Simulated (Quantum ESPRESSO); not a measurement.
# ordered Ga(1-x)Al(x)N in the cubic cell, stepped through the share x of Al, part 5 of 7

Aim: how the results for ordered Ga(1-x)Al(x)N in the cubic cell change with the share x of Al.

Quantum ESPRESSO 7.5; plane-wave DFT, LDA, GBRV ultrasoft pseudopotentials.

So far. Step 2 (Variable-cell relaxation, 0):  The last row is no step: it is a fresh SCF in the final cell with a new plane-wave basis, +1 meV from the row before. Step 5 (Relaxing cell and ions, 0.25):  The last row is no step: it is a fresh SCF in the final cell with a new plane-wave basis, -1 meV from the row before.

### 8. Relaxing cell and ions, 0.5

System of this step: Ga(1-x)Al(x)N, x = 2/4, cubic cell. It takes space group P-4m2 (No. 115, tetragonal). Conventional cell: a = 3.107 Å, b = 3.107 Å, c = 4.394 Å, α = 90.00°, β = 90.00°, γ = 90.00°. Nearest to Al lie 4 N at 1.90 Å. Ga has 4 N at 1.90 Å nearest. N has 2 Al at 1.90 Å and 2 Ga at 1.90 Å nearest. Farther neighbours and most contacts between anions are not listed.

Input file m2.relax.in:

```
&control
  prefix = 'm2.relax'
  outdir = './out'
  pseudo_dir = './pseudo'
  nstep = 60
  forc_conv_thr = 0.0004
  calculation = 'vc-relax'
/
&system
  ibrav = 0
  nat = 8
  ntyp = 3
  ecutwfc = 50
  ecutrho = 250
  occupations = 'fixed'
/
&electrons
  conv_thr = 1e-10
  mixing_beta = 0.6
  electron_maxstep = 120
/
&ions
/
&cell
  cell_dofree = 'xyz'
  press_conv_thr = 0.3
/
ATOMIC_SPECIES
  Al  26.9815  al_lda_v1.uspp.F.UPF
  Ga  69.7230  ga_lda_v1.4.uspp.F.UPF
  N   14.0070  n_lda_v1.2.uspp.F.UPF
CELL_PARAMETERS angstrom
  4.39445000000000 0.00000000000000 0.00000000000000
  0.00000000000000 4.39445000000000 0.00000000000000
  0.00000000000000 0.00000000000000 4.39445000000000
ATOMIC_POSITIONS crystal
  Al  0.000000000000 0.000000000000 0.000000000000
  Ga  0.500000000000 0.500000000000 0.000000000000
  Al  0.500000000000 0.000000000000 0.500000000000
  Ga  0.000000000000 0.500000000000 0.500000000000
  N   0.250000000000 0.250000000000 0.250000000000
  N   0.750000000000 0.750000000000 0.250000000000
  N   0.750000000000 0.250000000000 0.750000000000
  N   0.250000000000 0.750000000000 0.750000000000
K_POINTS automatic
  4 4 4 0 0 0
```

Launch:

```
> OMP_NUM_THREADS=1 mpirun -n 4 pw.x -nk 4 -in m2.relax.in > m2.relax.out
```

The program printed:

```text
[banner, memory and clock lines left out]
Program PWSCF v.7.5 starts
[...]
Message from routine setup:
[...]
number of electrons       =        64.00
     number of Kohn-Sham states=           32
     kinetic-energy cutoff     =      50.0000  Ry
     charge density cutoff     =     250.0000  Ry
[...]
number of k points=    18
[...]
Dense  grid:    38161 G-vectors     FFT dimensions: (  45,  45,  45)
[...]
Starting wfcs are   48 randomized atomic wfcs
[...]
estimated scf accuracy    <       6.80501331 Ry
[...]
estimated scf accuracy    <       3.45653403 Ry
[...]
estimated scf accuracy    <       0.10630154 Ry
[...]
estimated scf accuracy    <       0.00234828 Ry
[...]
estimated scf accuracy    <       0.00194989 Ry
[...]
estimated scf accuracy    <       0.00001687 Ry
[...]
estimated scf accuracy    <       0.00002406 Ry
[...]
estimated scf accuracy    <       0.00000062 Ry
[...]
estimated scf accuracy    <       0.00000109 Ry
[...]
estimated scf accuracy    <          5.8E-09 Ry
[...]
estimated scf accuracy    <          1.8E-10 Ry
[...]
highest occupied level (ev):     9.1404
!    total energy              =    -924.46425124 Ry
     estimated scf accuracy    <          5.8E-11 Ry
[...]
one-electron contribution =    -796.32048178 Ry
     hartree contribution      =     432.43605157 Ry
     xc contribution           =    -126.15056225 Ry
     ewald contribution        =    -434.42925878 Ry
     convergence has been achieved in  12 iterations
[...]
Total force =     0.088975     Total SCF correction =     0.000000
[...]
estimated scf accuracy    <       0.00201333 Ry
[...]
estimated scf accuracy    <       0.00025019 Ry
[...]
estimated scf accuracy    <       0.00000738 Ry
[...]
estimated scf accuracy    <       0.00000098 Ry
[...]
estimated scf accuracy    <       0.00000016 Ry
[...]
estimated scf accuracy    <          9.5E-09 Ry
[...]
estimated scf accuracy    <          3.6E-09 Ry
[...]
estimated scf accuracy    <          2.5E-10 Ry
[...]
highest occupied level (ev):     8.9931
!    total energy              =    -924.47020840 Ry
     estimated scf accuracy    <          2.5E-11 Ry
[...]
one-electron contribution =    -794.33371325 Ry
     hartree contribution      =     431.06843490 Ry
     xc contribution           =    -126.09080309 Ry
     ewald contribution        =    -435.11412696 Ry
     convergence has been achieved in   9 iterations
[...]
Total force =     0.039990     Total SCF correction =     0.000013
[...]
estimated scf accuracy    <       0.00175948 Ry
[...]
estimated scf accuracy    <       0.00020460 Ry
[...]
estimated scf accuracy    <       0.00000760 Ry
[...]
estimated scf accuracy    <       0.00000052 Ry
[...]
estimated scf accuracy    <       0.00000007 Ry
[...]
estimated scf accuracy    <          3.9E-09 Ry
[...]
estimated scf accuracy    <          1.5E-09 Ry
[...]
estimated scf accuracy    <          1.0E-10 Ry
[...]
highest occupied level (ev):     9.0179
!    total energy              =    -924.47175645 Ry
     estimated scf accuracy    <          8.6E-12 Ry
[...]
one-electron contribution =    -790.27561592 Ry
     hartree contribution      =     429.07209641 Ry
     xc contribution           =    -126.10272954 Ry
     ewald contribution        =    -437.16550740 Ry
     convergence has been achieved in   9 iterations
[...]
Total force =     0.000491     Total SCF correction =     0.000007
[...]
estimated scf accuracy    <       0.00000112 Ry
[...]
estimated scf accuracy    <       0.00000012 Ry
[...]
estimated scf accuracy    <          7.2E-09 Ry
[...]
estimated scf accuracy    <          8.4E-10 Ry
[...]
estimated scf accuracy    <          9.6E-11 Ry
[...]
estimated scf accuracy    <          6.5E-12 Ry
[...]
highest occupied level (ev):     9.0119
!    total energy              =    -924.47176507 Ry
     estimated scf accuracy    <          8.9E-13 Ry
[...]
one-electron contribution =    -790.23304166 Ry
     hartree contribution      =     429.03854542 Ry
     xc contribution           =    -126.10063359 Ry
     ewald contribution        =    -437.17663524 Ry
     convergence has been achieved in   7 iterations
[...]
Total force =     0.000041     Total SCF correction =     0.000002
[...]
estimated scf accuracy    <       0.00000052 Ry
[...]
estimated scf accuracy    <       0.00000006 Ry
[...]
estimated scf accuracy    <          5.1E-09 Ry
[...]
estimated scf accuracy    <          5.2E-10 Ry
[...]
estimated scf accuracy    <          3.8E-11 Ry
[...]
estimated scf accuracy    <          3.0E-12 Ry
[...]
highest occupied level (ev):     9.0096
!    total energy              =    -924.47176986 Ry
     estimated scf accuracy    <          4.4E-13 Ry
[...]
one-electron contribution =    -790.17542561 Ry
     hartree contribution      =     429.00622831 Ry
     xc contribution           =    -126.10001418 Ry
     ewald contribution        =    -437.20255838 Ry
     convergence has been achieved in   7 iterations
[...]
Total force =     0.000142     Total SCF correction =     0.000002
[...]
estimated scf accuracy    <       0.00000091 Ry
[...]
estimated scf accuracy    <       0.00000011 Ry
[...]
estimated scf accuracy    <       0.00000001 Ry
[...]
estimated scf accuracy    <          8.7E-10 Ry
[...]
estimated scf accuracy    <          4.9E-11 Ry
[...]
estimated scf accuracy    <          6.8E-12 Ry
[...]
highest occupied level (ev):     9.0082
!    total energy              =    -924.47177406 Ry
     estimated scf accuracy    <          2.8E-13 Ry
[...]
one-electron contribution =    -790.07602410 Ry
     hartree contribution      =     428.95625982 Ry
     xc contribution           =    -126.09994008 Ry
     ewald contribution        =    -437.25206970 Ry
     convergence has been achieved in   7 iterations
[...]
Total force =     0.000136     Total SCF correction =     0.000000
[...]
estimated scf accuracy    <       0.00000074 Ry
[...]
estimated scf accuracy    <       0.00000010 Ry
[...]
estimated scf accuracy    <          9.6E-09 Ry
[...]
estimated scf accuracy    <          6.6E-10 Ry
[...]
estimated scf accuracy    <          3.8E-11 Ry
[...]
estimated scf accuracy    <          8.2E-12 Ry
[...]
estimated scf accuracy    <          4.3E-12 Ry
[...]
highest occupied level (ev):     9.0078
!    total energy              =    -924.47177462 Ry
     estimated scf accuracy    <          2.8E-13 Ry
[...]
one-electron contribution =    -789.97584657 Ry
     hartree contribution      =     428.90811145 Ry
     xc contribution           =    -126.10023757 Ry
     ewald contribution        =    -437.30380193 Ry
     convergence has been achieved in   8 iterations
[...]
Total force =     0.000035     Total SCF correction =     0.000001
[...]
number of electrons       =        64.00
     number of Kohn-Sham states=           32
     kinetic-energy cutoff     =      50.0000  Ry
     charge density cutoff     =     250.0000  Ry
[...]
number of k points=    18
[...]
Dense  grid:    38449 G-vectors     FFT dimensions: (  45,  45,  45)
[...]
Starting wfcs are   48 randomized atomic wfcs
[...]
estimated scf accuracy    <       7.86954704 Ry
[...]
estimated scf accuracy    <       4.74735348 Ry
[...]
estimated scf accuracy    <       0.18238431 Ry
[...]
estimated scf accuracy    <       0.01132033 Ry
[...]
estimated scf accuracy    <       0.00210439 Ry
[...]
estimated scf accuracy    <       0.00026876 Ry
[...]
estimated scf accuracy    <       0.00003192 Ry
[...]
estimated scf accuracy    <       0.00000335 Ry
[...]
estimated scf accuracy    <       0.00000246 Ry
[...]
estimated scf accuracy    <       0.00000002 Ry
[...]
estimated scf accuracy    <          7.9E-09 Ry
[...]
estimated scf accuracy    <          1.3E-09 Ry
[...]
estimated scf accuracy    <          4.3E-11 Ry
[...]
estimated scf accuracy    <          4.1E-12 Ry
[...]
highest occupied level (ev):     9.0078
!    total energy              =    -924.47184132 Ry
     estimated scf accuracy    <          2.5E-13 Ry
[...]
one-electron contribution =    -789.97592522 Ry
     hartree contribution      =     428.90812709 Ry
     xc contribution           =    -126.10024127 Ry
     ewald contribution        =    -437.30380193 Ry
     convergence has been achieved in  15 iterations
[...]
Total force =     0.000030     Total SCF correction =     0.000000
[...]
```

Wall time 2.6 min (4 MPI ranks of Arm Neoverse N1, shared host); peak memory 0.44 GiB; 10 min of CPU time.

The steps of the relaxation:

| step | energy less that of the first step (eV) | largest force (eV/Å) | volume (Å³) |
| --- | --- | --- | --- |
| 1 | 0.0000 | 1.1438 | 84.86 |
| 2 | -0.0811 | 0.5141 | 85.61 |
| 3 | -0.1021 | 0.0063 | 85.35 |
| 4 | -0.1022 | 0.0005 | 85.38 |
| 5 | -0.1023 | 0.0018 | 85.39 |
| 6 | -0.1024 | 0.0017 | 85.39 |
| 7 | -0.1024 | 0.0005 | 85.39 |
| 8 | -0.1033 | 0.0004 | 85.39 |

| cell as run | before | after | change |
| --- | --- | --- | --- |
| a (Å) | 4.394 | 4.410 | +0.4 % |
| b (Å) | 4.394 | 4.390 | -0.1 % |
| c (Å) | 4.394 | 4.410 | +0.4 % |
| volume (Å³/atom) | 10.61 | 10.67 | +0.6 % |

The atoms that moved most (Å, as changes of fractional coordinates times the final cell):

| atom | dx | dy | dz | length |
| --- | --- | --- | --- | --- |
| N8 | 0.000 | 0.044 | 0.000 | 0.044 |
| N6 | 0.000 | 0.044 | 0.000 | 0.044 |
| N7 | 0.000 | -0.044 | 0.000 | 0.044 |
| N5 | 0.000 | -0.044 | 0.000 | 0.044 |

 The last row is no step: it is a fresh SCF in the final cell with a new plane-wave basis, -1 meV from the row before.

Read from the output:

```
free energy                    : -12578.0802 eV
valence top, on the run's zero : 9.008 eV
```

### 9. Self-consistent run, 0.5

Input file m2.scf.in:

```
&control
  prefix = 'm2.scf'
  outdir = './out'
  pseudo_dir = './pseudo'
  calculation = 'scf'
  tprnfor = .true.
/
&system
  ibrav = 0
  nat = 8
  ntyp = 3
  ecutwfc = 40
  ecutrho = 200
  occupations = 'fixed'
  nbnd = 36
/
&electrons
  conv_thr = 1e-09
  mixing_beta = 0.6
  electron_maxstep = 120
/
ATOMIC_SPECIES
  Al  26.9815  al_lda_v1.uspp.F.UPF
  Ga  69.7230  ga_lda_v1.4.uspp.F.UPF
  N   14.0070  n_lda_v1.2.uspp.F.UPF
CELL_PARAMETERS angstrom
  4.41024173600000 0.00000000000000 0.00000000000000
  0.00000000000000 4.38997618800000 0.00000000000000
  0.00000000000000 0.00000000000000 4.41024173600000
ATOMIC_POSITIONS crystal
  Al  0.000000000000 0.000000000000 0.000000000000
  Ga  0.500000000000 0.500000000000 0.000000000000
  Al  0.500000000000 0.000000000000 0.500000000000
  Ga  0.000000000000 0.500000000000 0.500000000000
  N   0.249999716100 0.240016577700 0.249999716100
  N   0.750000283900 0.759983422300 0.249999716100
  N   0.750000283900 0.240016577700 0.750000283900
  N   0.249999716100 0.759983422300 0.750000283900
K_POINTS automatic
  6 6 6 0 0 0
```

Launch:

```
> OMP_NUM_THREADS=1 mpirun -n 4 pw.x -nk 4 -in m2.scf.in > m2.scf.out
```

The program printed:

```text
[banner, memory and clock lines left out]
Program PWSCF v.7.5 starts
[...]
Message from routine setup:
[...]
number of electrons       =        64.00
     number of Kohn-Sham states=           36
     kinetic-energy cutoff     =      40.0000  Ry
     charge density cutoff     =     200.0000  Ry
[...]
number of k points=    40
[...]
Dense  grid:    27521 G-vectors     FFT dimensions: (  40,  40,  40)
[...]
Starting wfcs are   48 randomized atomic wfcs
[...]
estimated scf accuracy    <       7.13323297 Ry
[...]
estimated scf accuracy    <       4.07860215 Ry
[...]
estimated scf accuracy    <       0.11532564 Ry
[...]
estimated scf accuracy    <       0.01076751 Ry
[...]
estimated scf accuracy    <       0.00179345 Ry
[...]
estimated scf accuracy    <       0.00012091 Ry
[...]
estimated scf accuracy    <       0.00000139 Ry
[...]
estimated scf accuracy    <       0.00000016 Ry
[...]
estimated scf accuracy    <       0.00000002 Ry
[...]
estimated scf accuracy    <          4.4E-09 Ry
[...]
highest occupied, lowest unoccupied level (ev):     9.0082   12.0266
!    total energy              =    -924.46582373 Ry
     estimated scf accuracy    <          9.1E-11 Ry
[...]
one-electron contribution =    -789.97845494 Ry
     hartree contribution      =     428.91861719 Ry
     xc contribution           =    -126.10218410 Ry
     ewald contribution        =    -437.30380187 Ry
     convergence has been achieved in  11 iterations
[...]
Total force =     0.000026     Total SCF correction =     0.000012
[...]
```

Elapsed: 35 s, on 4 MPI ranks; peak memory 0.37 GiB.

Numbers from this step:

```
free energy                          : -12577.9983 eV
conduction bottom, on the run's zero : 12.03 eV
gap by band count                    : 3.018 eV
```

### 10. Complex band structure, 0.5

Input file m2.cbs.in:

```
&inputcond
  outdir = './out'
  prefixl = 'm2.scf'
  band_file = 'm2.cbs'
  ikind = 0
  ewind = 4.0
  epsproj = 1e-05
  nz1 = 7
  energy0 = 5.6
  denergy = -0.2
/
3
  0.00000000 0.00000000 1.00000000
  0.50000000 0.00000000 1.00000000
  0.50000000 0.50000000 1.00000000
34
```

Launch:

```
> OMP_NUM_THREADS=1 mpirun -n 4 pwcond.x -in m2.cbs.in > m2.cbs.out
```

The program printed:

```text
[banner, memory and clock lines left out]
Program PWCOND v.7.5 starts

          URL

     ./out/m2.scf.save/

     IMPORTANT: XC functional enforced from input :
     Exchange-correlation= PZ
                           (   1   1   0   0   0   0   0)
     Any further DFT definition will be discarded
     Please, verify this is what you really want

     Reading collected, re-writing distributed wavefunctions

===== INPUT FILE containing the left lead =====

     GEOMETRY:

     lattice parameter (alat)  =       8.3341  a.u.
     the volume                =     576.2137 (a.u.)^3
[...]
0.3870433   0.0000000  -1.0000000
   0.3875161   0.0000000  -1.0000000
   0.4781319  -0.0000000  -1.0000000
   0.4799520   0.0000000  -1.0000000
 Left moving states:
   k1(2pi/a)   k2(2pi/a)   E-Ef (eV)
  -0.3870159  -0.0000000  -1.0000000
  -0.3875016  -0.0000000  -1.0000000
  -0.4781969   0.0000000  -1.0000000
  -0.4799823  -0.0000000  -1.0000000

Note: The following floating-point exceptions are signalling: IEEE_UNDERFLOW_FLAG
Note: The following floating-point exceptions are signalling: IEEE_UNDERFLOW_FLAG
Note: The following floating-point exceptions are signalling: IEEE_UNDERFLOW_FLAG
Note: The following floating-point exceptions are signalling: IEEE_UNDERFLOW_FLAG
```

It took 7.6 min on 4 MPI ranks; peak memory 0.36 GiB; 30 min of CPU time.

K across = (0, 0) in the cell's reciprocal vectors; values within 0.0025 1/Å of each other count once, columns are sorted by size at each energy, a dash where no further value was kept. Im kz of the slowest decaying states against energy, zero at the highest filled level of the SCF mesh:

| energy (eV) | decay 1 (Å⁻¹) | decay 2 (Å⁻¹) | decay 3 (Å⁻¹) |
| --- | --- | --- | --- |
| -1.00 | 0.344 | 0.356 | 0.421 |
| -0.80 | 0.347 | 0.366 | 0.441 |
| -0.60 | 0.346 | 0.373 | 0.458 |
| -0.40 | 0.336 | 0.378 | 0.473 |
| -0.20 | 0.091 | 0.302 | 0.381 |
| 0.00 | 0.014 | 0.017 | 0.295 |
| 0.20 | 0.113 | 0.237 | 0.341 |
| 0.40 | 0.152 | 0.328 | 0.373 |
| 0.60 | 0.178 | 0.373 | 0.394 |
| 0.80 | 0.196 | 0.367 | 0.417 |
| 1.00 | 0.209 | 0.36 | 0.432 |
| 1.20 | 0.216 | 0.35 | 0.444 |
| 1.40 | 0.22 | 0.339 | 0.453 |
| 1.60 | 0.22 | 0.326 | 0.439 |
| 1.80 | 0.216 | 0.311 | 0.392 |
| 2.00 | 0.207 | 0.294 | 0.364 |
| 2.20 | 0.195 | 0.274 | 0.338 |
| 2.40 | 0.177 | 0.25 | 0.311 |
| 2.60 | 0.151 | 0.222 | 0.283 |
| 2.80 | 0.113 | 0.187 | 0.251 |
| 3.00 | 0.033 | 0.141 | 0.199 |
| 3.20 | 0.062 | 0.087 | 0.164 |
| 3.40 | 0.09 | 0.498 | 0.532 |
| 3.60 | 0.489 | 0.526 | 0.695 |
| 3.80 | 0.48 | 0.519 | 0.704 |
| 4.00 | 0.469 | 0.511 | 0.711 |
| 4.20 | 0.456 | 0.503 | 0.717 |
| 4.40 | 0.442 | 0.494 | 0.722 |
| 4.60 | 0.427 | 0.484 | 0.727 |
| 4.80 | 0.409 | 0.473 | 0.73 |
| 5.00 | 0.389 | 0.46 | 0.733 |
| 5.20 | 0.366 | 0.447 | 0.735 |
| 5.40 | 0.101 | 0.338 | 0.433 |
| 5.60 | 0.153 | 0.306 | 0.417 |

(Part 5 of 7 ends here.)

[Logs are printed without paths, hosts, clocks, repeated set-up lines and the standing remarks that a program may print on its own settings, such as how far it seeks lower states.]

[Hosts, paths, dates, database ids (printed as entryN), source tags and the programs' standing remarks are cut or masked in the printed files.]

[Maps of the electrostatic potential energy from the unnamed code leave out the sawtooth potential of an applied field or a dipole correction, so their vacuum need not be flat; planar profiles and work functions include it.]
